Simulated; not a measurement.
**Where P_B puts its levels in the gap of BP (F-43m)**

Aim: at which Fermi levels does P_B in BP (F-43m) change its charge? The model is a cell of 54 host atoms with 1 B taken out and 1 P put in.

Program: an electronic-structure code. Level of theory: place-levels on r2SCAN runs: charge-transition levels and formation energies with image-charge correction and potential alignment at the atomic sites; PAW set soft_1. Results are calculated unless marked as measured.

**1. Starting point**

The cell holds 54 atoms: 26 B and 28 P. Cell: a = 9.623 Å, b = 9.623 Å, c = 9.623 Å, α = 60.0°, β = 60.0°, γ = 60.0°. It derives from BP (space group F-43m). Nearest the centre at fractional (0.667, 0.333, 0.667): P47 at 0.00 Å, P22 at 1.96 Å, P40 at 1.96 Å, P24 at 1.96 Å, P28 at 1.96 Å, B41 at 3.21 Å, B35 at 3.21 Å, B29 at 3.21 Å.

Coordinates:

```xyz
54
Lattice="0.0000 6.8046 6.8046 6.8046 0.0000 6.8046 6.8046 6.8046 0.0000" Properties=species:S:1:pos:R:3 pbc="T T T"
B     0.0000    0.0000    0.0000
P     3.4023    3.4023    3.4023
B     2.2682    2.2682    0.0000
P     5.6705    5.6705    3.4023
B     4.5364    4.5364    0.0000
P     7.9386    7.9386    3.4023
B     2.2682    0.0000    2.2682
P     5.6705    3.4023    5.6705
B     4.5364    2.2682    2.2682
P     7.9386    5.6705    5.6705
B     6.8046    4.5364    2.2682
P    10.2068    7.9386    5.6705
B     4.5364    0.0000    4.5364
P     7.9386    3.4023    7.9386
B     6.8046    2.2682    4.5364
P    10.2068    5.6705    7.9386
B     9.0727    4.5364    4.5364
P    12.4750    7.9386    7.9386
B     0.0000    2.2682    2.2682
P     3.4023    5.6705    5.6705
B     2.2682    4.5364    2.2682
P     5.6705    7.9386    5.6705
B     4.5364    6.8046    2.2682
P     7.9386   10.2068    5.6705
B     2.2682    2.2682    4.5364
P     5.6705    5.6705    7.9386
B     4.5364    4.5364    4.5364
P     7.9386    7.9386    7.9386
B     6.8046    6.8046    4.5364
P    10.2068   10.2068    7.9386
B     4.5364    2.2682    6.8046
P     7.9386    5.6705   10.2068
B     6.8046    4.5364    6.8046
P    10.2068    7.9386   10.2068
B     9.0727    6.8046    6.8046
P    12.4750   10.2068   10.2068
B     0.0000    4.5364    4.5364
P     3.4023    7.9386    7.9386
B     2.2682    6.8046    4.5364
P     5.6705   10.2068    7.9386
B     4.5364    9.0727    4.5364
P     7.9386   12.4750    7.9386
B     2.2682    4.5364    6.8046
P     5.6705    7.9386   10.2068
B     4.5364    6.8046    6.8046
P     7.9386   10.2068   10.2068
P     6.8046    9.0727    6.8046
P    10.2068   12.4750   10.2068
B     4.5364    4.5364    9.0727
P     7.9386    7.9386   12.4750
B     6.8046    6.8046    9.0727
P    10.2068   10.2068   12.4750
B     9.0727    9.0727    9.0727
P    12.4750   12.4750   12.4750
```

The host's dielectric constants go in as inputs: 9.31 for the electrons alone, 9.42 with the ions, computed on the host (DFPT, PBEsol, on the r2SCAN cell), and a cell off the functional's own equilibrium shifts the ionic part.

The cell's shortest repeat is 9.6 Å.

**2. Charge states**

Levels follow from differences of total energies between charge states, each relaxed by itself.

Each atom starts 0.05 Å or so off its site in a random direction: a symmetric start keeps its symmetry, and would miss off-centre moves and Jahn–Teller distortions. Forces are taken on a 2×2×2 shifted mesh. The cell holds 2 electrons more than the neutral one, with a uniform background that keeps it neutral on the whole.

The sampling was tested on the host first: at the k-points planned (1x1x1 shifted 0.25 0.25 0.25) its energy lies 0.152 eV an atom from the dense-mesh value, so the final energies take a denser sampling.

One state's input; the others differ in charge, spin, start and seed, and in occupations where the table says so.

qm2.relax/input.yaml reads:

```yaml
crystal:
  lattice:
    - [0.0, 2.26818541, 2.26818541]
    - [2.26818541, 0.0, 2.26818541]
    - [2.26818541, 2.26818541, 0.0]
  atoms:
    - { symbol: B, position: [0.0, 0.0, 0.0] }
    - { symbol: P, position: [0.75, 0.75, 0.75] }
  supercell: [3, 3, 3]
  defects: [{ substitution: { at: 46, symbol: P } }]
total_charge: -2
basis:
  ecutwfc: 500
  xc_grid: 2
hamiltonian:
  xc: r2scan
  pseudopotentials: { kind: paw, paw: { folder: soft_1 } }
kpoints:
  mp_grid: { grid: [2, 2, 2], shift: [0.5, 0.5, 0.5] }
scf:
  occupations: { method: fixed }
  max_iter: 100
output:
  forces: true
  charged_corrections: { epsilon: 9.31, static_epsilon: 9.42 }
relax:
  f_tol: 0.02
  max_steps: 80
  random_displacement: { amplitude: 0.05, seed: 5100 }
checkpoint:
  write: "../qm2.relax.run"
  compress: false
  write_wavefunctions: true
  write_every: 100000
```

The run is started by

```
$ dft run input.yaml --threads 4 --pin off --max-ram 7536MiB --backend cpu --events-out ev --progress --plain --runs-dir out
```

The run of this state that the levels use, under r2SCAN:

qm2.point/input.yaml reads:

```yaml
crystal:
  checkpoint: "../qm2.relax.run"
  host: checkpoint
total_charge: -2
basis:
  ecutwfc: 500
  xc_grid: 2
hamiltonian:
  xc: r2scan
  pseudopotentials: { kind: paw, paw: { folder: soft_1 } }
kpoints:
  mp_grid: { grid: [2, 2, 2], shift: [0.5, 0.5, 0.5] }
scf:
  occupations: { method: fixed }
  max_iter: 100
output:
  forces: true
  eigenvalues: true
  charged_corrections:
    epsilon: 9.31
    static_epsilon: 9.42
    defect_position: [0.666667, 0.333333, 0.666667]
  eigenstates: { localisation: true }
  populations: true
checkpoint:
  read: "../qm2.relax.run"
  write: "../qm2.point.run"
  compress: false
  write_wavefunctions: false
  write_every: 100000
```

Relaxations under r2SCAN at a 2×2×2 shifted mesh; times on 4 threads of Arm Neoverse N1, shared host:

```
charge  moment (μB)  occupations    outcome  steps  largest displacement against the far atoms (Å)     time
    −2            0        fixed  converged      8                                            0.31  5.7 min
    −1            1        fixed  converged     10                                            0.21   18 min
     0            0        fixed  converged      6                                            0.23  4.4 min
    +1            1        fixed  converged      6                                            0.21   11 min
    +2            0        fixed  converged      5                                            0.19  3.6 min
    −2            2        fixed  converged      6                                            0.21   12 min
     0            2        fixed  converged     10                                            0.23   19 min
```

Single points under r2SCAN at a 2×2×2 shifted mesh; times on 4 threads of Arm Neoverse N1, shared host:

```
charge  moment (μB)  occupations    outcome  time
    −2            0        fixed  converged  38 s
    −1            1        fixed  converged  85 s
     0            0        fixed  converged  43 s
    +1            1        fixed  converged  84 s
    +2            0        fixed  converged  44 s
    −2            2        fixed  converged  99 s
     0            2        fixed  converged  97 s
```

Distances (Å) from P47 to the nearest atoms after relaxation with r2SCAN:

```
charge  moment (μB)      1.      2.      3.      4.      5.      6.
    −2            0  P 2.12  P 2.12  P 2.16  P 2.35  B 3.16  B 3.16
    −2            2  P 2.16  P 2.17  P 2.17  P 2.20  B 3.21  B 3.21
    −1            1  P 2.14  P 2.14  P 2.17  P 2.26  B 3.16  B 3.16
     0            0  P 2.17  P 2.17  P 2.17  P 2.17  B 3.18  B 3.18
     0            2  P 2.13  P 2.13  P 2.16  P 2.25  B 3.18  B 3.18
    +1            1  P 2.16  P 2.16  P 2.16  P 2.16  B 3.21  B 3.21
    +2            0  P 2.15  P 2.15  P 2.15  P 2.15  B 3.23  B 3.23
```

(Continued in part 2 of 2.)

[Logs are printed without paths, hosts, clocks, repeated set-up lines and the standing remarks that a program may print on its own settings, such as how far it seeks lower states.]

[Hosts, paths, dates, database ids (printed as entryN), source tags and the programs' standing remarks are cut or masked in the printed files.]

[Where a table of states has a column of steps, it counts the stored structures, which are thinned; the runs took as many ionic steps or more.]

[A defect's name tells the site on which it was built; relaxed atoms can leave that site.]

[For some hosts the program warned that the k-mesh of the response run may be too coarse for force constants and the static dielectric constant; such warnings are not shown here.]
